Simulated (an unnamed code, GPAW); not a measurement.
# Ca/Cu(111): work function by functional and basis

Aim: the work function of both faces of Ca/Cu(111), and its spread over functionals and bases.

Program: GPAW 26.7.0 and the unnamed code. Level of theory: unnamed-code plane waves; slab in vacuum with a dipole correction, relaxation, in the first sound run; inputs show where later runs differ. Results are calculated unless marked as measured.

This is a report of a sequence of runs, with most program output left out.

**1. Starting point**

The cell holds 17 atoms: 16 Cu and 1 Ca. Cell: a = 5.105 Å, b = 5.105 Å, c = 23.487 Å, α = 90.0°, β = 90.0°, γ = 60.0°. Vacuum lies along c.

**2. Relaxation**

The atoms are relaxed first, since the surface dipole, and with it the work function, follows the positions of the outer layers. The lowest 12 atoms are held at bulk positions and keep their forces.

Contents of input.yaml:

```yaml
crystal:
  lattice:
    - [5.1053109602, 0.0, 0.0]
    - [2.5526554801, 4.4213289857, 0.0]
    - [0.0, 0.0, 23.4867034153]
  atoms:
    - { symbol: Cu, position: [0.0, 0.0, 0.2980409756] }
    - { symbol: Cu, position: [0.1666666666, 0.1666666666, 0.386782015] }
    - { symbol: Cu, position: [0.3333333334, 0.3333333334, 0.4755230543] }
    - { symbol: Cu, position: [0.0, 0.0, 0.5642640936] }
    - { symbol: Cu, position: [0.0, 0.5, 0.2980409756] }
    - { symbol: Cu, position: [0.1666666666, 0.6666666667, 0.386782015] }
    - { symbol: Cu, position: [0.3333333334, 0.8333333334, 0.4755230543] }
    - { symbol: Cu, position: [0.0, 0.5, 0.5642640936] }
    - { symbol: Cu, position: [0.5, 0.0, 0.2980409756] }
    - { symbol: Cu, position: [0.6666666666, 0.1666666666, 0.386782015] }
    - { symbol: Cu, position: [0.8333333334, 0.3333333334, 0.4755230543] }
    - { symbol: Cu, position: [0.5, 0.0, 0.5642640936] }
    - { symbol: Cu, position: [0.5, 0.5, 0.2980409756] }
    - { symbol: Cu, position: [0.6666666666, 0.6666666667, 0.386782015] }
    - { symbol: Cu, position: [0.8333333333, 0.8333333334, 0.4755230543] }
    - { symbol: Cu, position: [0.5, 0.5, 0.5642640936] }
    - { symbol: Ca, position: [0.0, 0.0, 0.7019590244] }
kpoints:
  mp_grid: { grid: [7, 7, 1] }
hamiltonian:
  xc: pbe
scf:
  occupations: { method: fermi_dirac, width: 0.1 }
efield:
  axis: 3
  dipole_correction: true
  ramp_width: 0.05
relax:
  f_tol: 0.02
  max_steps: 60
  constraints: [{ sites: [0, 1, 2, 4, 5, 6, 8, 9, 10, 12, 13, 14] }]
output:
  write_potential: true
  write_density: true
  volumetric_format: npy
```

Launch:

```bash
$ dft run input.yaml --threads 4 --pin off --max-ram 8192MiB --backend cpu --events-out ev --progress --plain --runs-dir out
```

It took 6.1 min on 4 threads of Arm Neoverse N1, shared host; peak memory 2.3 GiB.

Step by step:

```csv
step,energy less that of the first step (eV),largest force component (eV/Å)
1,0.0000,1.0192
2,-0.1839,1.0269
3,-0.3966,0.9120
4,-0.5631,0.6057
5,-0.6721,0.2719
6,-0.6905,0.0558
7,-0.6909,0.0099
```

Forces are held to the 6 operations that the run works with; a distortion that breaks them can't arise in this run.

The atoms that moved most (Å):

```csv
atom,dx,dy,dz,length
Ca17,0.000,0.000,-0.868,0.868
Cu4,0.000,0.000,-0.170,0.170
Cu12,0.000,-0.001,0.125,0.125
Cu8,-0.001,0.000,0.125,0.125
Cu16,0.001,0.000,0.125,0.125
```

Numbers from this step:

- free energy: -107816.6516 eV
- smearing term TS: 0.2095 eV
- symmetry operations: 6
- upper work function: 2.626 eV
- lower work function: 4.783 eV
- dipole along the normal: 0.2691 e·Å
- dipole field: 0.09185 V/Å
- vacuum level above: 7.054 eV
- vacuum level below: 9.211 eV

Electrostatic potential energy of an electron (with the applied field's), less the Fermi level, planar mean against z:

z (Å), electrostatic potential energy of an electron (with the applied field's), less the Fermi level, planar mean (eV) and a bar from the least value:
```
      0.0        3.7 #############################
      0.5        4.6 ##############################
      1.0        4.8 ##############################
      1.5        4.8 ##############################
      2.0        4.8 ##############################
      2.5        4.8 ##############################
      3.0        4.8 ##############################
      3.5        4.8 ##############################
      4.0        4.8 ##############################
      4.5        4.7 ##############################
      5.0        4.5 ##############################
      5.5        3.9 #############################
      6.0        1.5 #########################
      6.5       -9.4 ###########
      7.0      -17.2 
      7.5       -9.5 ###########
      8.0       -0.2 #######################
      8.5       -7.3 ##############
      9.0      -17.2 
      9.5      -11.8 #######
     10.0       -0.6 #######################
     10.5       -5.0 #################
     11.0      -16.5 #
     11.5      -13.8 #####
     12.0       -1.6 #####################
     12.5       -2.3 ####################
     13.0      -13.8 #####
     13.5      -15.7 ##
     14.0       -4.6 #################
     14.5        1.1 #########################
     15.0       -0.8 ######################
     15.5       -4.3 ##################
     16.0       -3.5 ###################
     16.5       -0.4 #######################
     17.0        1.2 #########################
     17.5        1.9 ##########################
     18.0        2.3 ###########################
     18.5        2.5 ###########################
     19.0        2.6 ###########################
     19.5        2.6 ###########################
     20.0        2.6 ###########################
     20.5        2.6 ###########################
     21.0        2.6 ###########################
     21.5        2.6 ###########################
     22.0        2.6 ###########################
     22.5        2.6 ###########################
     23.0        2.8 ###########################
```

The valence density, planar mean oscillates, so the rows of the table below give means over windows of 2.06 Å about each position, cut where the curve ends. Its maxima inside the range that stand out by 2 % of the span (Å: e/Å³): 7.0: 4.64, 9.1: 4.71, 11.2: 4.72, 13.4: 4.19, 15.6: 0.373. Its minima: 8.1: 0.243, 10.1: 0.245, 12.2: 0.236, 14.7: 0.102.

The valence density, planar mean by z; means over each step:

```csv
z (Å),"valence density, planar mean (e/Å³)"
3.09,1.9e-4
5.15,0.0382
7.21,1.62
9.27,1.63
11.33,1.63
13.39,1.61
15.45,0.211
17.51,0.0117
19.57,6.1e-4
21.63,2.1e-5
```

The relaxation lowered the energy of the cell by 0.691 eV.

**3. Plane waves, PBE**

With the geometry fixed, the planar mean of the potential gives the vacuum level on each side.

This step: GPAW, PAW setups; slab in vacuum (GPAW 26.7.0).

Contents of run.py:

```python
import json
import numpy as np
from ase import Atoms
from gpaw import GPAW, PW

slab = Atoms(
    ['Cu', 'Cu', 'Cu', 'Cu', 'Cu', 'Cu', 'Cu', 'Cu', 'Cu', 'Cu', 'Cu', 'Cu', 'Cu', 'Cu', 'Cu', 'Cu', 'Ca'],
    positions=[
        [-0.00000, -0.00000, 7.00000],
        [1.27633, 0.73689, 9.08423],
        [2.55266, 1.47378, 11.16847],
        [-0.00000, -0.00000, 13.08291],
        [1.27633, 2.21066, 7.00000],
        [2.55266, 2.94755, 9.08423],
        [3.82898, 3.68444, 11.16847],
        [1.27568, 2.21104, 13.37788],
        [2.55266, -0.00000, 7.00000],
        [3.82898, 0.73689, 9.08423],
        [5.10531, 1.47378, 11.16847],
        [2.55266, -0.00075, 13.37788],
        [3.82898, 2.21066, 7.00000],
        [5.10531, 2.94755, 9.08423],
        [6.38164, 3.68444, 11.16847],
        [3.82963, 2.21104, 13.37788],
        [-0.00000, -0.00000, 15.61904]],
    cell=[[5.10531, 0.0, 0.0], [2.55266, 4.42133, 0.0], [0.0, 0.0, 23.4867]],
    pbc=[True, True, False])

slab.calc = GPAW(mode=PW(400), xc='PBE', kpts={'size': (7, 7, 1), 'gamma': True},
                 occupations={'name': 'fermi-dirac', 'width': 0.1}, nbands='160%',
                 convergence={'density': 1e-05}, maxiter=200,
                 poissonsolver={'dipolelayer': 'xy'},
                 symmetry={'tolerance': 1e-3}, txt='slab.txt')
result = {}
energy = slab.get_potential_energy()
fermi = slab.calc.get_fermi_level()
v = slab.calc.get_electrostatic_potential().mean((0, 1)) - fermi
n = slab.calc.get_pseudo_density().mean((0, 1))
L = slab.cell[2, 2]
z = np.arange(len(v)) * L / len(v)
low, high = slab.positions[:, 2].min(), slab.positions[:, 2].max()
below, above = np.interp([low - 4.8, high + 4.8], z, v)
slopes = [np.interp(x, z, np.gradient(v, z)) for x in (low - 4.8, high + 4.8)]
eps = np.array([[slab.calc.get_eigenvalues(k, s) for k in range(len(slab.calc.get_ibz_k_points()))]
                for s in range(slab.calc.get_number_of_spins())]) - fermi
top, bottom = eps[eps < 0].max(), eps[eps > 0].min()
dipole = slab.get_dipole_moment()[2]
print(f'energy {energy:.4f} eV, Fermi level {fermi:.4f} eV, dipole {dipole:.5f} e A')
print(f'potential 4.8 A off the faces, from the Fermi level: lower {below:.4f} eV, upper {above:.4f} eV')
print(f'slope of the potential there: lower {slopes[0]:.5f}, upper {slopes[1]:.5f} eV/A')
print(f'nearest levels on the mesh: {top:.4f} and {bottom:.4f} eV')
print('magnetic moment', round(slab.get_magnetic_moment(), 3))
result.update(energy=energy, fermi=fermi, dipole=dipole, below=below, above=above, slopes=slopes, edges=[top, bottom],
              z=z.tolist(), v=v.tolist(), n=n.tolist(), positions=slab.positions.tolist(),
              forces=slab.get_forces(apply_constraint=False).tolist(), moments=slab.get_magnetic_moments().tolist())
json.dump(result, open('result.json', 'w'))
```

Launch:

```bash
$ OMP_NUM_THREADS=1 OPENBLAS_NUM_THREADS=1 python run.py
```

Numbers from this step:

```yaml
dipole_along_the_normal: 0.2667 e·Å
levels_nearest_the_fermi_level_on_the_mesh: -0.08054, 0.05420 eV from the Fermi level
upper_work_function: 2.625 eV
lower_work_function: 4.768 eV
```

The electrostatic potential energy of an electron (without an applied field's), less the Fermi level, planar mean by z:

z (Å), electrostatic potential energy of an electron (without an applied field's), less the Fermi level, planar mean (eV) and a bar from the least value:
```
      0.0        3.7 #############################
      0.5        4.8 ##############################
      1.0        4.8 ##############################
      1.5        4.8 ##############################
      2.0        4.8 ##############################
      2.5        4.8 ##############################
      3.0        4.8 ##############################
      3.5        4.8 ##############################
      4.0        4.7 ##############################
      4.5        4.7 ##############################
      5.0        4.5 ##############################
      5.5        3.8 #############################
      6.0        1.5 ##########################
      6.5       -7.1 ###############
      7.0      -18.9 
      7.5       -7.2 ###############
      8.0       -0.1 ########################
      8.5       -5.2 #################
      9.0      -18.6 
      9.5       -9.8 ############
     10.0       -0.5 #######################
     10.5       -3.3 ####################
     11.0      -17.0 ##
     11.5      -12.4 ########
     12.0       -1.1 #######################
     12.5       -1.6 ######################
     13.0      -12.8 ########
     13.5      -15.8 ####
     14.0       -3.1 ####################
     14.5        1.1 #########################
     15.0       -0.7 #######################
     15.5       -5.6 #################
     16.0       -3.8 ###################
     16.5       -0.3 ########################
     17.0        1.2 #########################
     17.5        1.9 ##########################
     18.0        2.3 ###########################
     18.5        2.5 ###########################
     19.0        2.6 ###########################
     19.5        2.6 ###########################
     20.0        2.6 ###########################
     20.5        2.6 ###########################
     21.0        2.6 ###########################
     21.5        2.6 ###########################
     22.0        2.6 ###########################
     22.5        2.6 ###########################
     23.0        2.6 ###########################
```

The pseudo valence density, planar mean by z:

z (Å), pseudo valence density, planar mean (e/Å³) and a bar:
```
     0.00       0.00 
     0.63       0.00 
     1.26       0.00 
     1.89       0.00 
     2.52       0.00 
     3.15       0.00 
     3.77       0.00 
     4.40       0.00 
     5.03       0.01 
     5.66       0.05 #
     6.29       0.29 ####
     6.92       2.32 ##############################
     7.55       0.53 #######
     8.18       0.26 ###
     8.81       1.44 ###################
     9.44       1.09 ##############
    10.07       0.25 ###
    10.69       0.68 #########
    11.32       2.05 ##########################
    11.95       0.30 ####
    12.58       0.37 #####
    13.21       2.03 ##########################
    13.84       0.60 ########
    14.47       0.12 ##
    15.10       0.17 ##
    15.73       0.40 #####
    16.36       0.08 #
    16.99       0.01 
    17.61       0.01 
    18.24       0.00 
    18.87       0.00 
    19.50       0.00 
    20.13       0.00 
    20.76       0.00 
    21.39       0.00 
    22.02       0.00 
    22.65       0.00 
    23.28       0.00
```

Force by atom:

```csv
atom,x (eV/Å),y (eV/Å),z (eV/Å),size
Cu1,0.000,0.000,-0.047,0.047
Cu2,0.004,0.002,0.016,0.017
Cu3,0.000,0.000,0.329,0.329
Cu4,0.000,0.000,0.041,0.041
Cu5,0.003,-0.002,-0.057,0.057
Cu6,0.000,-0.005,0.016,0.017
Cu7,0.289,-0.167,-0.126,0.356
Cu8,0.001,-0.001,0.037,0.037
Cu9,0.000,0.003,-0.057,0.057
Cu10,-0.004,0.002,0.016,0.017
Cu11,0.000,0.333,-0.126,0.356
Cu12,0.000,0.001,0.037,0.037
Cu13,-0.003,-0.002,-0.057,0.057
Cu14,0.000,0.000,0.023,0.023
Cu15,-0.289,-0.167,-0.126,0.356
Cu16,-0.001,-0.001,0.037,0.037
Ca17,0.000,0.000,0.050,0.050
```

The potential is flat to 0.01 eV/Å where it is read, so the vacuum is wide enough. The geometry is the other program's minimum; here the largest force on a free atom is 0.050 eV/Å.

**4. Self-consistent run: xc = "vdW-DF2"**

The same geometry under vdW-DF2, to see how far the functional moves the levels against the vacuum (the van der Waals functionals take revPBE setups).

Changes to run.py since step 3:

```diff
@@ -28,3 +28,3 @@
 
-slab.calc = GPAW(mode=PW(400), xc='PBE', kpts={'size': (7, 7, 1), 'gamma': True},
+slab.calc = GPAW(mode=PW(400), xc='vdW-DF2', kpts={'size': (7, 7, 1), 'gamma': True},
                  occupations={'name': 'fermi-dirac', 'width': 0.1}, nbands='160%',
```

This step gave:

```
levels nearest the Fermi level on the mesh : -0.1067, 0.04887 eV from the Fermi level
upper work function                        : 2.944 eV
lower work function                        : 5.091 eV
```

Table of electrostatic potential energy of an electron (without an applied field's), less the Fermi level, planar mean by z:

z (Å), electrostatic potential energy of an electron (without an applied field's), less the Fermi level, planar mean (eV) and a bar from the least value:
```
      0.0        4.0 #############################
      0.5        5.1 ##############################
      1.0        5.1 ##############################
      1.5        5.1 ##############################
      2.0        5.1 ##############################
      2.5        5.1 ##############################
      3.0        5.1 ##############################
      3.5        5.1 ##############################
      4.0        5.1 ##############################
      4.5        5.0 ##############################
      5.0        4.8 ##############################
      5.5        4.0 #############################
      6.0        1.6 ##########################
      6.5       -7.0 ###############
      7.0      -18.8 
      7.5       -7.4 ##############
      8.0       -0.5 #######################
      8.5       -5.4 #################
      9.0      -18.6 
      9.5       -9.9 ###########
     10.0       -0.8 #######################
     10.5       -3.6 ###################
     11.0      -17.1 ##
     11.5      -12.5 ########
     12.0       -1.4 ######################
     12.5       -1.9 #####################
     13.0      -12.9 ########
     13.5      -15.8 ####
     14.0       -3.2 ####################
     14.5        1.0 #########################
     15.0       -0.8 #######################
     15.5       -5.6 #################
     16.0       -3.7 ###################
     16.5       -0.1 #######################
     17.0        1.4 #########################
     17.5        2.2 ##########################
     18.0        2.6 ###########################
     18.5        2.8 ###########################
     19.0        2.9 ###########################
     19.5        2.9 ###########################
     20.0        2.9 ###########################
     20.5        2.9 ###########################
     21.0        3.0 ###########################
     21.5        3.0 ###########################
     22.0        3.0 ###########################
     22.5        3.0 ###########################
     23.0        3.0 ###########################
```

The pseudo valence density, planar mean oscillates, so the rows of the table below give means over windows of 2.1 Å about each position, cut where the curve ends. Its maxima inside the range that stand out by 2 % of the span (Å: e/Å³): 6.9: 2.33, 9.0: 2.37, 11.1: 2.39, 13.4: 2.09, 15.5: 0.400. Its minima: 8.0: 0.238, 10.1: 0.237, 12.2: 0.227, 14.7: 0.0990.

Pseudo valence density, planar mean against z; means over each step:

z (Å), pseudo valence density, planar mean (e/Å³) and a bar:
```
     1.05       0.00 
     3.15       0.00 
     5.25       0.05 ##
     7.35       0.92 ##############################
     9.45       0.93 ##############################
    11.55       0.93 ##############################
    13.65       0.88 ############################
    15.75       0.20 ######
    17.85       0.01 
    19.95       0.00 
    22.05       0.00
```

Force by atom:

```csv
atom,x (eV/Å),y (eV/Å),z (eV/Å),size
Cu1,0.000,0.000,-0.629,0.629
Cu2,0.005,0.003,0.031,0.032
Cu3,0.000,0.000,0.394,0.394
Cu4,0.000,0.000,0.431,0.431
Cu5,0.005,-0.003,-0.646,0.646
Cu6,0.000,-0.006,0.031,0.032
Cu7,0.346,-0.200,-0.112,0.415
Cu8,0.006,-0.003,0.522,0.522
Cu9,0.000,0.006,-0.646,0.646
Cu10,-0.005,0.003,0.031,0.032
Cu11,0.000,0.399,-0.112,0.415
Cu12,0.000,0.007,0.522,0.522
Cu13,-0.005,-0.003,-0.646,0.646
Cu14,0.000,0.000,0.048,0.048
Cu15,-0.346,-0.200,-0.112,0.415
Cu16,-0.006,-0.003,0.522,0.522
Ca17,0.000,0.000,0.386,0.386
```

The upper face's work function is 2.944 eV, against 2.625 eV in the first plane-wave PBE run at this geometry.

(Part 1 of 2 ends here.)

[Logs are printed without paths, hosts, clocks, repeated set-up lines and the standing remarks that a program may print on its own settings, such as how far it seeks lower states.]

[Hosts, paths, dates, database ids (printed as entryN), source tags and the programs' standing remarks are cut or masked in the printed files.]
